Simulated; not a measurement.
# Te on Pt(100): change of the work function, part 4 of 5

How does Te on the hollow site change the work function of Pt(100) as the layer fills?

unnamed code; plane-wave DFT, PBE, unnamed-code PAW (the session's first sound run).

So far, work function, upper face (eV): step 2 (the clean slab) 5.65; step 3 (37 atoms, coverage 0.111 ML, cell 3x3) 5.05; step 4 (17 atoms, coverage 0.25 ML, cell 2x2) 4.46; step 5 (18 atoms, coverage 0.5 ML, cell 2x2) 3.77.

### Step 6. The covered slab, k-mesh 11×11×1, coverage 1 ML

System of this step: Te/Pt(100). The cell holds 5 atoms: 4 Pt and 1 Te. Cell: a = 2.772 Å, b = 2.772 Å, c = 26.032 Å, α = 90.0°, β = 90.0°, γ = 90.0°. Vacuum lies along c.

Another coverage, to see how the dipoles act on each other as their distance changes.

Contents of input.yaml:

```yaml
crystal:
  lattice:
    - [2.7718585823, 0.0, 0.0]
    - [0.0, 2.7718585823, 0.0]
    - [0.0, 0.0, 26.0324954228]
  atoms:
    - { symbol: Pt, position: [0.5, 0.5, 0.3457217548] }
    - { symbol: Pt, position: [0.0, 0.0, 0.4210122703] }
    - { symbol: Pt, position: [0.5, 0.5, 0.4977960136] }
    - { symbol: Pt, position: [0.0, 0.0, 0.5733766824] }
    - { symbol: Te, position: [0.5, 0.5, 0.6542782452] }
kpoints:
  mp_grid: { grid: [11, 11, 1] }
hamiltonian:
  xc: pbe
scf:
  occupations: { method: fermi_dirac, width: 0.1 }
  convergence: { dr2_threshold: 1.0e-08 }
efield:
  axis: 3
  dipole_correction: true
  ramp_position: 0.97
  ramp_width: 0.06
relax:
  f_tol: 0.02
  max_steps: 60
  constraints: [{ sites: [0, 1] }]
output:
  bader: true
  write_potential: true
  write_density: true
  volumetric_format: npy
```

Launch:

```sh
$ dft run input.yaml --threads 4 --pin off --max-ram 12288MiB --backend cpu --events-out ev --progress --plain --runs-dir out
```

Numbers of over 12 decimals in the logs are rounded to 6 here.

Log:

```text
[...]
Crystal: 5 atoms, lattice volume = 200.013 Å³
Basis set: ecut = 420 eV, 3987 PW (Γ), exchange–correlation on 40×40×360 points (8 copies of the dense FFT grid, shifted against one another)
Bands: 53, of which v1, the nominal top of the filled ones, is band 44 counted from 1 (43 counted from 0)
Symmetry: 8 space group operations
[...]
- { symbol: Pt, position: [0.5, 0.5, 0.498351] }
    - { symbol: Pt, position: [0, 0.0, 0.577885] }
    - { symbol: Te, position: [0.5, 0.5, 0.664533] }
--- Bader charges: 5 sites ---
  site symbol  charge [e]  shift [e]
     0     Pt     -0.0457     0.0000
     1     Pt      0.0510     0.0000
     2     Pt      0.0027     0.0000
     3     Pt     -0.1813     0.0000
     4     Te      0.1734     0.0000
  estimated error of the sums over rays = 4.9e-4 e
[key lines of the parts left out:]
SCF converged after 8 iterations
Free energy (F): -57070.108268 eV
Fermi energy:    6.139264 eV
Dipole field:    D = 0.089148 V/Å  (p = 0.098539 e·Å, saw-weighted, corrected)
Work function:   Φ+ = 3.3790 eV   Φ− = 5.6997 eV
```

The job ended after 37 s (4 threads of Arm Neoverse V1, shared host; peak memory 0.6 GiB; 2.4 min of CPU time).

Relaxation path:

```tsv
step	energy less that of the first step (eV)	largest force component (eV/Å)
1	0.0000	0.7494
2	-0.0720	0.6699
3	-0.0955	0.1162
4	-0.0980	0.0215
5	-0.0981	0.0015
```

Forces are held to the 8 operations that the run works with; a distortion that breaks them can't arise in this run.

The atoms that moved most (Å):

```tsv
atom	dx	dy	dz	length
Te5	0.000	0.000	0.267	0.267
Pt4	0.000	0.000	0.117	0.117
Pt3	0.000	0.000	0.014	0.014
```

Final coordinates:

```xyz
5
Lattice="2.7719 0.0000 0.0000 0.0000 2.7719 0.0000 0.0000 0.0000 26.0325" Properties=species:S:1:pos:R:3
Pt    1.3859    1.3859    9.0000
Pt    0.0000    0.0000   10.9600
Pt    1.3859    1.3859   12.9733
Pt    0.0000    0.0000   15.0438
Te    1.3859    1.3859   17.2994
```

The relaxation took 5 steps and lowered the energy by 0.098 eV; the largest force on the free atoms ends at 0.0015 eV/Å.

The covered face has 3.38 eV, -2.27 eV against the clean one; the bare back face has moved by +0.05 eV, a measure of how thin the slab is.

### Step 7. Work function against coverage

This step: plane-wave DFT, PBE, unnamed-code PAW; work function against coverage (unnamed code).

The runs are now put side by side.

Numbers from this step:

```
work function of the clean face     : 5.647 eV
largest change of the work function : -2.268 eV
```

Work function of the covered face against coverage:

```tsv
coverage (adsorbates/nm²)	work function of the covered face (eV)
0.00	5.65
1.45	5.05
3.25	4.46
6.51	3.77
13.02	3.38
```

The dipole per adsorbate comes from the change of the cell's dipole. Coverage, by row:

```tsv
coverage (1/nm²)	coverage (ML)	work function (eV)	change (eV)	dipole per adsorbate, positive end outwards (debye)	mean height of the added atoms over the highest substrate atom (Å)
1.446	0.1111	5.052	-0.5953	1.13	1.655
3.254	0.25	4.455	-1.192	1.002	1.694
6.508	0.5	3.768	-1.879	0.788	1.772
13.02	1	3.379	-2.268	0.474	2.256
```

### Step 8. The 0.25 ML cell at another level of theory, cutoff 500 eV, functional r2SCAN

This step: plane-wave DFT, r2SCAN, unnamed-code PAW (unnamed code).

System of this step: Te/Pt(100). The cell holds 17 atoms: 16 Pt and 1 Te. Its edges and angles: a = 5.544 Å, b = 5.544 Å, c = 26.032 Å, α = 90.0°, β = 90.0°, γ = 90.0°. Vacuum lies along c.

The geometry is kept and the functional is r2SCAN; other changes against the main runs: cutoff 420 → 500.

Contents of input.yaml:

```yaml
crystal:
  lattice:
    - [5.5437171646, 0.0, 0.0]
    - [0.0, 5.5437171646, 0.0]
    - [0.0, 0.0, 26.0324954228]
  atoms:
    - { symbol: Pt, position: [0.25, 0.25, 0.3457217548] }
    - { symbol: Pt, position: [0.0, 0.0, 0.4210122703] }
    - { symbol: Pt, position: [0.25, 0.25, 0.4976603011] }
    - { symbol: Pt, position: [-0.006541603, -0.006541603, 0.577291262] }
    - { symbol: Pt, position: [0.25, 0.75, 0.3457217548] }
    - { symbol: Pt, position: [0.0, 0.5, 0.4210122703] }
    - { symbol: Pt, position: [0.25, 0.75, 0.4981651932] }
    - { symbol: Pt, position: [-0.006541603, 0.506541603, 0.577291262] }
    - { symbol: Pt, position: [0.75, 0.25, 0.3457217548] }
    - { symbol: Pt, position: [0.5, 0.0, 0.4210122703] }
    - { symbol: Pt, position: [0.75, 0.25, 0.4981651932] }
    - { symbol: Pt, position: [0.506541603, -0.006541603, 0.577291262] }
    - { symbol: Pt, position: [0.75, 0.75, 0.3457217548] }
    - { symbol: Pt, position: [0.5, 0.5, 0.4210122703] }
    - { symbol: Pt, position: [0.75, 0.75, 0.5004893419] }
    - { symbol: Pt, position: [0.506541603, 0.506541603, 0.577291262] }
    - { symbol: Te, position: [0.25, 0.25, 0.642349824] }
kpoints:
  mp_grid: { grid: [6, 6, 1] }
hamiltonian:
  xc: r2scan
scf:
  occupations: { method: fermi_dirac, width: 0.1 }
  convergence: { dr2_threshold: 1.0e-08 }
efield:
  axis: 3
  dipole_correction: true
  ramp_position: 0.97
  ramp_width: 0.06
output:
  write_potential: true
  write_density: true
  volumetric_format: npy
```

Log:

```text
[...]
Crystal: 17 atoms, lattice volume = 800.051 Å³
Basis set: ecut = 500 eV, 20339 PW (Γ), exchange–correlation on 180×180×768 points (64 copies of the dense FFT grid, shifted against one another)
Bands: 183, of which v1, the nominal top of the filled ones, is band 152 counted from 1 (151 counted from 0)
Symmetry: 8 space group operations
[...]
k-points: 10 of 36
[...]
SCF iter   1: F=—  HF=-207579.074153 eV  |F-HF|=—  |Δ(HF+E_count)|=         —  Δρ=1.08e-2  dr2=5.71e0  dr2_τ=2.37e-1  ethr=1.77e-3  p=0.146 e·Å  D=3.30e-2 V/Å  ΔV_dip=-0.86 eV  dr2_dipole=1.71e0  V_vac-E_F(+/−)=4.74/5.60 eV  ⟨swp⟩=7.3  Hψ=7669  notcnv=0  defer=87
[...]
SCF iter  18: F=-207579.090486 eV  HF=-207579.090486 eV  |F-HF|=3.55e-9  |Δ(HF+E_count)|=  4.95e-10  Δρ=2.85e-7  dr2=3.98e-9  dr2_τ=8.34e-11  ethr=1.00e-12  p=0.199 e·Å  D=4.51e-2 V/Å  ΔV_dip=-1.17 eV  dr2_dipole=2.16e-12  V_vac-E_F(+/−)=4.59/5.76 eV  ⟨swp⟩=6.4  Hψ=3848  notcnv=0
SCF 1 converged in 18 iterations: F = -207579.090486 eV  dr2 = 3.98e-9
[...]
SCF converged after 18 iterations
an eigenvalue changed by more than its tolerance at an iteration that met the thresholds in force, so the SCF went on 2 times, its first undamped step at iteration 14: the last check found none over its tolerance
Free energy (F): -207579.090486 eV
[...]
Internal energy: -207578.311586 eV  (E = F + TS)
E sigma→0 (E₀):  -207578.701036 eV
Entropy (-TS):   -0.778900 eV (-45.818 meV/atom)
Fermi energy:    3.887483 eV
Dipole field:    D = 0.045063 V/Å  (p = 0.199241 e·Å, saw-weighted, corrected)
Work function:   Φ+ = 4.5870 eV   Φ− = 5.7601 eV
[...]
--- Band table (eV; the first three rows and the last of 10) ---
  k-point 0: bands = [... 148 lower, 3.8837, 3.9307, 4.1582, 4.1582, 4.4978, 4.5212, 4.5510, 4.8126, ... 27 higher]
  k-point 1: bands = [... 148 lower, 3.8142, 3.8844, 4.0349, 4.1163, 4.1731, 4.3292, 4.3761, 4.5073, ... 27 higher]
  k-point 2: bands = [... 148 lower, 3.7047, 3.7444, 3.7935, 3.8824, 3.9022, 3.9714, 4.1232, 4.1767, ... 27 higher]
  k-point 9: bands = [... 148 lower, 2.8677, 2.9521, 3.4384, 3.4384, 3.8697, 3.8778, 3.9400, 3.9426, ... 27 higher]
```

Run time: 3.7 min. Hardware: 4 threads; peak memory 5.3 GiB.

Reading the cycles: dr2 is the Hartree energy of the density residual (eV), the measure of convergence; HF is the Harris–Foulkes estimate of the energy, which meets the free energy F at convergence.

This step gave:

```yaml
energy_at_zero_smearing: -207578.7010 eV
work_function_upper_face: 4.587 eV
work_function_lower_face: 5.760 eV
dipole_along_the_normal: 0.1992 e·Å
step_between_the_vacuum_levels: -1.173 eV
```

The work function comes to 4.59 eV, +0.13 eV from the first level.

### Step 9. The 0.25 ML cell at another level of theory, cutoff 750 eV, functional PBE

This step: plane-wave DFT, PBE, JTH PAW (unnamed code).

The geometry is kept and the functional is PBE; other changes against the main runs: JTH PAW files and cutoff 420 → 750.

input.yaml, as its differences from that of step 8:

```diff
@@ -26,3 +26,4 @@
 hamiltonian:
-  xc: r2scan
+  xc: pbe
+  pseudopotentials: { kind: paw, source: jth }
 scf:
```

Log:

```text
Warning: <dir> the checks of this Pt dataset prove no rule for summing its radial tables, as where they were carried onto another mesh than they were made on, and Gregory's rule is taken, under which a leading mesh point left out moves its sums only by what lay on the interval it spanned. That does not make them correct, and they differ from Quantum ESPRESSO's on this file; a re-export a fraction of a mesh step off can move them. hamiltonian.pseudopotentials.radial_quadrature: simpson_from_first_knot sums it by `pw.x`'s rule; on a PAW file no value gives `pw.x`'s numbers. What more to know: hamiltonian.pseudopotentials.radial_quadrature, in the input reference
Warning: <dir> the checks of this Te dataset prove no rule for summing its radial tables, as where they were carried onto another mesh than they were made on, and Gregory's rule is taken, under which a leading mesh point left out moves its sums only by what lay on the interval it spanned. That does not make them correct, and they differ from Quantum ESPRESSO's on this file; a re-export a fraction of a mesh step off can move them. hamiltonian.pseudopotentials.radial_quadrature: simpson_from_first_knot sums it by `pw.x`'s rule; on a PAW file no value gives `pw.x`'s numbers. What more to know: hamiltonian.pseudopotentials.radial_quadrature, in the input reference
[...]
Crystal: 17 atoms, lattice volume = 800.051 Å³
Basis set: ecut = 750 eV, 37373 PW (Γ)
Bands: 100, of which v1, the nominal top of the filled ones, is band 83 counted from 1 (82 counted from 0)
Symmetry: 8 space group operations
[...]
k-points: 10 of 36
[...]
SCF iter   1: F=—  HF=-167612.476915 eV  |F-HF|=—  |Δ(HF+E_count)|=         —  Δρ=4.41e-2  dr2=1.95e1  ethr=3.10e-3  p=0.000 e·Å  D=8.27e-8 V/Å  ΔV_dip=-0.00 eV  dr2_dipole=5.00e-1  V_vac-E_F(+/−)=4.72/4.72 eV  ⟨swp⟩=11.3  Hψ=7531  notcnv=0  defer=1
[...]
SCF iter  14: F=-167607.526079 eV  HF=-167607.526079 eV  |F-HF|=4.22e-9  |Δ(HF+E_count)|=   2.79e-9  Δρ=6.16e-7  dr2=6.90e-9  ethr=6.02e-12  p=0.209 e·Å  D=4.72e-2 V/Å  ΔV_dip=-1.23 eV  dr2_dipole=1.22e-10  V_vac-E_F(+/−)=4.46/5.69 eV  ⟨swp⟩=17.9  Hψ=4407  notcnv=0
SCF 1 converged in 14 iterations: F = -167607.526079 eV  dr2 = 6.90e-9
[...]
SCF converged after 14 iterations
Free energy (F): -167607.526079 eV
[...]
Internal energy: -167606.687348 eV  (E = F + TS)
E sigma→0 (E₀):  -167607.106714 eV
Entropy (-TS):   -0.838731 eV (-49.337 meV/atom)
Fermi energy:    2.248588 eV
Dipole field:    D = 0.047233 V/Å  (p = 0.208834 e·Å, saw-weighted, corrected)
Work function:   Φ+ = 4.4582 eV   Φ− = 5.6878 eV
[...]
--- Band table (eV; the first three rows and the last of 10) ---
  k-point 0: bands = [... 79 lower, 2.2047, 2.3396, 2.4791, 2.4791, 2.7844, 2.8096, 2.8540, 3.0978, ... 13 higher]
  k-point 1: bands = [... 79 lower, 2.2239, 2.2262, 2.3749, 2.4685, 2.4940, 2.6284, 2.6899, 2.8142, ... 13 higher]
  k-point 2: bands = [... 79 lower, 2.0908, 2.1427, 2.1551, 2.2578, 2.2595, 2.3230, 2.4820, 2.5006, ... 13 higher]
  k-point 9: bands = [... 79 lower, 1.2755, 1.3965, 1.8337, 1.8337, 2.2251, 2.2300, 2.2944, 2.2944, ... 13 higher]
```

Wall time 1.9 min (4 threads); peak memory 4.7 GiB.

This step gave:

- energy at zero smearing: -167607.1067 eV
- work function, upper face: 4.458 eV
- work function, lower face: 5.688 eV
- dipole along the normal: 0.2088 e·Å
- step between the vacuum levels: -1.230 eV

The work function comes to 4.46 eV, +0.00 eV from the first level.

### Step 10. The 0.25 ML cell at another level of theory, cutoff 420 eV, functional RPBE

This step: plane-wave DFT, RPBE, unnamed-code PAW (unnamed code).

The geometry is kept and the functional is RPBE.

input.yaml, as its differences from that of step 9:

```diff
@@ -26,4 +26,3 @@
 hamiltonian:
-  xc: pbe
-  pseudopotentials: { kind: paw, source: jth }
+  xc: rpbe
 scf:
```

Log:

```text
[...]
Crystal: 17 atoms, lattice volume = 800.051 Å³
Basis set: ecut = 420 eV, 15683 PW (Γ)
Bands: 183, of which v1, the nominal top of the filled ones, is band 152 counted from 1 (151 counted from 0)
Symmetry: 8 space group operations
[...]
k-points: 10 of 36
[...]
k-point 0: bands = [... 148 lower, 4.1258, 4.2601, 4.3984, 4.3984, 4.7121, 4.7378, 4.7840, 5.0295, ... 27 higher]
  k-point 1: bands = [... 148 lower, 4.1419, 4.1466, 4.2961, 4.3876, 4.4187, 4.5510, 4.6154, 4.7419, ... 27 higher]
  k-point 2: bands = [... 148 lower, 4.0083, 4.0566, 4.0733, 4.1732, 4.1784, 4.2423, 4.4014, 4.4247, ... 27 higher]
  k-point 9: bands = [... 148 lower, 3.1791, 3.3054, 3.7490, 3.7490, 4.1482, 4.1483, 4.2124, 4.2124, ... 27 higher]
[key lines of the parts left out:]
SCF converged after 13 iterations
Free energy (F): -207574.443926 eV
Fermi energy:    4.166700 eV
Dipole field:    D = 0.044705 V/Å  (p = 0.197656 e·Å, saw-weighted, corrected)
Work function:   Φ+ = 4.3525 eV   Φ− = 5.5162 eV
```

It took 80 s on 4 threads; peak memory 3.4 GiB.

The work function comes to 4.35 eV, -0.10 eV from the first level.

### Step 11. The 0.25 ML cell at another level of theory, cutoff 1142.88 eV, functional PBE

This step: plane-wave DFT, PBE, norm-conserving (unnamed code).

The geometry is kept and the functional is PBE; other changes against the main runs: norm-conserving files and cutoff 420 → 1142.88.

input.yaml, as its differences from that of step 10:

```diff
@@ -26,3 +26,4 @@
 hamiltonian:
-  xc: rpbe
+  xc: pbe
+  pseudopotentials: { kind: nc }
 scf:
```

Log:

```text
[...]
Crystal: 17 atoms, lattice volume = 800.051 Å³
Basis set: ecut = 1142.878222 eV, 70227 PW (Γ)
Bands: 183, of which v1, the nominal top of the filled ones, is band 152 counted from 1 (151 counted from 0)
Symmetry: 8 space group operations
[...]
k-points: 10 of 36
[...]
k-point 0: bands = [... 148 lower, 4.0740, 4.2196, 4.3481, 4.3481, 4.6430, 4.6864, 4.7324, 4.9769, ... 27 higher]
  k-point 1: bands = [... 148 lower, 4.0938, 4.1005, 4.2445, 4.3404, 4.3647, 4.4949, 4.5629, 4.6889, ... 27 higher]
  k-point 2: bands = [... 148 lower, 3.9620, 4.0127, 4.0216, 4.1276, 4.1292, 4.1918, 4.3552, 4.3716, ... 27 higher]
  k-point 9: bands = [... 148 lower, 3.1269, 3.2612, 3.6993, 3.6993, 4.0899, 4.0985, 4.1614, 4.1614, ... 27 higher]
[key lines of the parts left out:]
SCF converged after 12 iterations
Free energy (F): -59767.498645 eV
Fermi energy:    4.117152 eV
Dipole field:    D = 0.047232 V/Å  (p = 0.208831 e·Å, saw-weighted, corrected)
Work function:   Φ+ = 4.4527 eV   Φ− = 5.6823 eV
```

Run time: 6.8 min. Hardware: 4 threads; peak memory 11 GiB; 27 min of CPU time.

The work function comes to 4.45 eV, -0.00 eV from the first level.

### Step 12. Comparing the runs

Times are for 4 threads of Arm Neoverse V1, shared host. The runs compared:

```tsv
no.	functional	work function, upper face (eV)	dipole along the normal (e·Å)	time	memory (GiB)
1	r2scan	4.587	0.1992	3.7 min	5.3
2	pbe	4.458	0.2088	1.9 min	4.7
3	rpbe	4.352	0.1977	80 s	3.4
4	pbe	4.453	0.2088	6.8 min	11
```

(Part 4 of 5 ends here.)

[Logs are printed without paths, hosts, clocks, repeated set-up lines and the standing remarks that a program may print on its own settings, such as how far it seeks lower states.]

[Hosts, paths, dates, database ids (printed as entryN), source tags and the programs' standing remarks are cut or masked in the printed files.]

[Maps of the electrostatic potential energy from the unnamed code leave out the sawtooth potential of an applied field or a dipole correction, so their vacuum need not be flat; planar profiles and work functions include it.]
